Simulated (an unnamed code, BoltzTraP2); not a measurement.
# Carriers in Na3TeBr (invented, antiperovskite type), part 2 of 4

How do electrons and holes move in Na3TeBr (invented, antiperovskite type)? Find the band edges, their curvature and the transport coefficients against doping.

unnamed code; DFT PBE, scalar-relativistic, plane waves, PAW.

So far, gap on the ground-state mesh (eV): step 2 (a first look on a coarse mesh) 2.03; step 3 (relaxation, k-mesh 4×4×4) 2.42; step 5 (tight relaxation) 2.42. The relaxed cell has a = 5.828 Å (conventional setting).

## Step 6: Bands over the whole zone

A mesh of 8×8×8 points at fixed density shows where the extrema lie and feeds the interpolation.

The input, input.yaml:

```yaml
crystal:
  lattice:
    - [5.8284402674, 0.0, 0.0]
    - [0.0, 5.8284402674, 0.0]
    - [0.0, 0.0, 5.8284402674]
  atoms:
    - { symbol: Br, position: [0.0, 0.0, 0.0] }
    - { symbol: Te, position: [0.5, 0.5, 0.5] }
    - { symbol: Na, position: [0.5, 0.5, 0.0] }
    - { symbol: Na, position: [0.5, 0.0, 0.5] }
    - { symbol: Na, position: [0.0, 0.5, 0.5] }
kpoints:
  mp_grid: { grid: [6, 6, 6] }
  band_path:
    path:
      - [[0.0, 0.0, 0.0], [0.0, 0.5, 0.0], [0.5, 0.5, 0.0], [0.0, 0.0, 0.0], [0.5, 0.5, 0.5], [0.0, 0.5, 0.0]]
      - [[0.5, 0.5, 0.5], [0.5, 0.5, 0.0]]
    npoints: 8
hamiltonian:
  xc: pbe
scf:
  occupations: { method: gaussian, width: 0.01 }
  n_extra_bands: 11
output:
  eigenvalues: true
  boltztrap: { nscf_kmesh: [8, 8, 8] }
checkpoint:
  read: start.run
  write: ck
  compress: false
  write_wavefunctions: false
  write_every: 100000
```

The run is started by

```
dft run input.yaml --threads 4 --pin off --max-ram 9216MiB --backend cpu --events-out ev --progress --plain --runs-dir out
```

Numbers of over 12 decimals in the logs are rounded to 6 here.

Output:

```text
Warning: checkpoint.read: basis.xc_grid differs: saved 2, current 1 (points along each axis for each point of the dense box; where the key is left out runs that use forces, runs that use the stress, dielectric runs by a finite field, finite-displacement phonons, runs of phonons.displacement_patterns under a GGA or a meta-GGA, phonons by method: dfpt, dielectric runs by the response, runs on support functions, runs on [...]
[...]
Crystal: 5 atoms, lattice volume = 197.996 Å³
Basis set: ecut = 420 eV, 3887 PW (Γ)
Bands: 36, of which v1, the nominal top of the filled ones, is band 25 counted from 1 (24 counted from 0)
Symmetry: 48 space group operations
[...]
k-points: 20 of 216
[...]
SCF iter   3: F=-14227.219708 eV  HF=-14227.219708 eV  |F-HF|=1.23e-9  |Δ(HF+E_count)|=   3.10e-8  Δρ=1.08e-6  dr2=1.17e-9  ethr=2.59e-11  ⟨swp⟩=1.0  Hψ=2020  notcnv=0
SCF 1 converged in 3 iterations: F = -14227.219708 eV  dr2 = 1.17e-9
[...]
NSCF: frozen V_eff on 50 k-points
[...]
SCF converged after 3 iterations
Free energy (F): -14227.219708 eV
[...]
Internal energy: -14227.219708 eV  (E = F + TS)
E sigma→0 (E₀):  -14227.219708 eV
Fermi energy:    1.718895 eV
[...]
--- Band table (eV; the first three rows and the last of 20) ---
  k-point 0: bands = [... 21 lower, -0.2153, 0.5109, 0.5109, 0.5109, 2.9269, 5.0067, 5.0067, 7.6246, ... 7 higher]
  k-point 1: bands = [... 21 lower, -0.1766, 0.2939, 0.4718, 0.4718, 3.2689, 5.1258, 5.2388, 7.2726, ... 7 higher]
  k-point 2: bands = [... 21 lower, -0.0786, -0.0658, 0.3727, 0.3727, 4.0049, 5.4720, 5.4838, 6.8842, ... 7 higher]
  k-point 19: bands = [... 21 lower, -0.1936, -0.1909, -0.1909, -0.1909, 5.5560, 5.5560, 5.5560, 6.9540, ... 7 higher]
```

It took 2 s on 4 threads of AMD EPYC 9R45, shared host; peak memory 0.58 GiB; 7.2 s of CPU time.

Numbers from this step:

- free energy: -14227.2197 eV

Electronic bands along the path, in eV, zero at the Fermi level of the run; v1 is the highest filled band, c1 the lowest empty one:

```
    point     v4     v3     v2     v1    c1    c2    c3    c4
        Γ  -1.93  -1.21  -1.21  -1.21  1.21  3.29  3.29  5.91
  halfway  -1.85  -1.61  -1.29  -1.29  1.90  3.55  3.71  5.33
        X  -1.73  -1.73  -1.42  -1.42  2.89  3.47  4.14  4.68
  halfway  -1.71  -1.50  -1.40  -1.38  3.06  3.06  4.51  4.58
        M  -1.70  -1.37  -1.34  -1.34  2.69  3.08  4.57  4.57
  halfway  -1.79  -1.66  -1.33  -1.29  2.32  3.60  4.12  4.70
        Γ  -1.93  -1.21  -1.21  -1.21  1.21  3.29  3.29  5.91
  halfway  -2.06  -1.47  -1.42  -1.42  2.76  4.10  4.10  4.13
        R  -1.91  -1.91  -1.91  -1.91  3.84  3.84  3.84  5.24
  halfway  -1.82  -1.68  -1.47  -1.36  3.22  3.61  3.99  4.38
        X  -1.73  -1.73  -1.42  -1.42  2.89  3.47  4.14  4.68
jump to R  -1.91  -1.91  -1.91  -1.91  3.84  3.84  3.84  5.24
  halfway  -1.81  -1.67  -1.52  -1.52  3.17  3.92  4.08  4.08
        M  -1.70  -1.37  -1.34  -1.34  2.69  3.08  4.57  4.57
```

The path shows a direct gap of 2.42 eV (valence top at Γ, conduction bottom at Γ).

## Step 7: Curvature at the band edges

The curvature is taken from levels at small steps around each extremum, in 13 directions and at two step lengths.

input.yaml, the sections that differ from step 6:

```yaml
kpoints:
  mp_grid: { grid: [6, 6, 6] }
output:
  eigenvalues: true
  eigenstates:
    kpoints:
      - [0.0, 0.0, 0.0]
      - [0.007421001, 0.0, 0.0]
      - [0.0, 0.007421001, 0.0]
      - [0.0, 0.0, 0.007421001]
      - [0.00524744, 0.00524744, 0.0]
      - [0.00524744, -0.00524744, 0.0]
      - [0.00524744, 0.0, 0.00524744]
      - [0.00524744, 0.0, -0.00524744]
      [... 98 more points cut here ...]
# crystal, hamiltonian, scf, checkpoint: as in step 6
```

Output:

```text
[...]
Crystal: 5 atoms, lattice volume = 197.996 Å³
Basis set: ecut = 420 eV, 3887 PW (Γ)
Bands: 36, of which v1, the nominal top of the filled ones, is band 25 counted from 1 (24 counted from 0)
Symmetry: 48 space group operations
[...]
k-points: 20 of 216
[...]
SCF iter   3: F=-14227.219708 eV  HF=-14227.219708 eV  |F-HF|=1.23e-9  |Δ(HF+E_count)|=   3.10e-8  Δρ=1.08e-6  dr2=1.17e-9  ethr=2.59e-11  ⟨swp⟩=1.0  Hψ=2020  notcnv=0
SCF 1 converged in 3 iterations: F = -14227.219708 eV  dr2 = 1.17e-9
[...]
SCF converged after 3 iterations
Free energy (F): -14227.219708 eV
[...]
Internal energy: -14227.219708 eV  (E = F + TS)
E sigma→0 (E₀):  -14227.219708 eV
Fermi energy:    1.718895 eV
[...]
--- Band table (eV; the first three rows and the last of 20) ---
  k-point 0: bands = [... 21 lower, -0.2153, 0.5109, 0.5109, 0.5109, 2.9269, 5.0067, 5.0067, 7.6246, ... 7 higher]
  k-point 1: bands = [... 21 lower, -0.1766, 0.2939, 0.4718, 0.4718, 3.2689, 5.1258, 5.2388, 7.2726, ... 7 higher]
  k-point 2: bands = [... 21 lower, -0.0786, -0.0658, 0.3727, 0.3727, 4.0049, 5.4720, 5.4838, 6.8842, ... 7 higher]
  k-point 19: bands = [... 21 lower, -0.1936, -0.1909, -0.1909, -0.1909, 5.5560, 5.5560, 5.5560, 6.9540, ... 7 higher]
```

The job ended after 3 s (4 threads; peak memory 0.72 GiB; 11 s of CPU time).

Numbers from this step:

- gap: 2.416 eV
- least direct gap at the extrema: 2.416 eV

Principal masses from central differences at 0.008 and 0.03 1/Å; none where several bands meet, where no mass tensor could be fitted or where the gap at the point is too small for a parabola. Band extrema:

```
      band  point  k1  k2  k3  valleys in the zone  degeneracy  E - E_VBM (eV)  direct gap there (eV)  m1 (m_e)  m2 (m_e)  m3 (m_e)  DOS mass of one valley (m_e)  conductivity mass (m_e)  non-parabolicity (1/eV)
conduction      Γ   0   0   0                    1           1           2.416                  2.416     0.319     0.319     0.319                         0.319                    0.319                        -
   valence      Γ   0   0   0                    1           3               0                  2.416         -         -         -                             -                        -                        -
```

Cartesian directions of the cell. Directional masses, by row:

```
      band  point  branch from the edge  offset from the edge (eV)  m along 100 (m_e)  m along 010 (m_e)  m along 001 (m_e)  m along 110 (m_e)  m along 101 (m_e)  m along 011 (m_e)  m along 111 (m_e)
conduction      Γ                     1                          0              0.319              0.319              0.319              0.319              0.319              0.319              0.319
   valence      Γ                     1                          0               3.05               3.05               3.05               4.19               4.19               4.19               3.72
   valence      Γ                     2                          0               3.05               3.05               3.05               3.05               3.05               3.05               3.72
   valence      Γ                     3                          0              0.469              0.469              0.469               0.45               0.45               0.45              0.445
```

Band alignment, in eV, zero at the valence-band maximum:

```
              energy (eV)
conduction Γ         2.42
   valence Γ         0.00
   valence Γ         0.00
   valence Γ         0.00
```

The refined gap is 2.416 eV, within a few meV of the value on the ground-state mesh. The valence top is threefold here, which spin–orbit coupling would split.

(Continued in part 3 of 4.)

[Launcher and loader lines and one remark on files are left out of these logs.]

[Logs are printed without paths, hosts, clocks, repeated set-up lines and the standing remarks that a program may print on its own settings, such as how far it seeks lower states.]

[Hosts, paths, dates, database ids (printed as entryN), source tags and the programs' standing remarks are cut or masked in the printed files.]
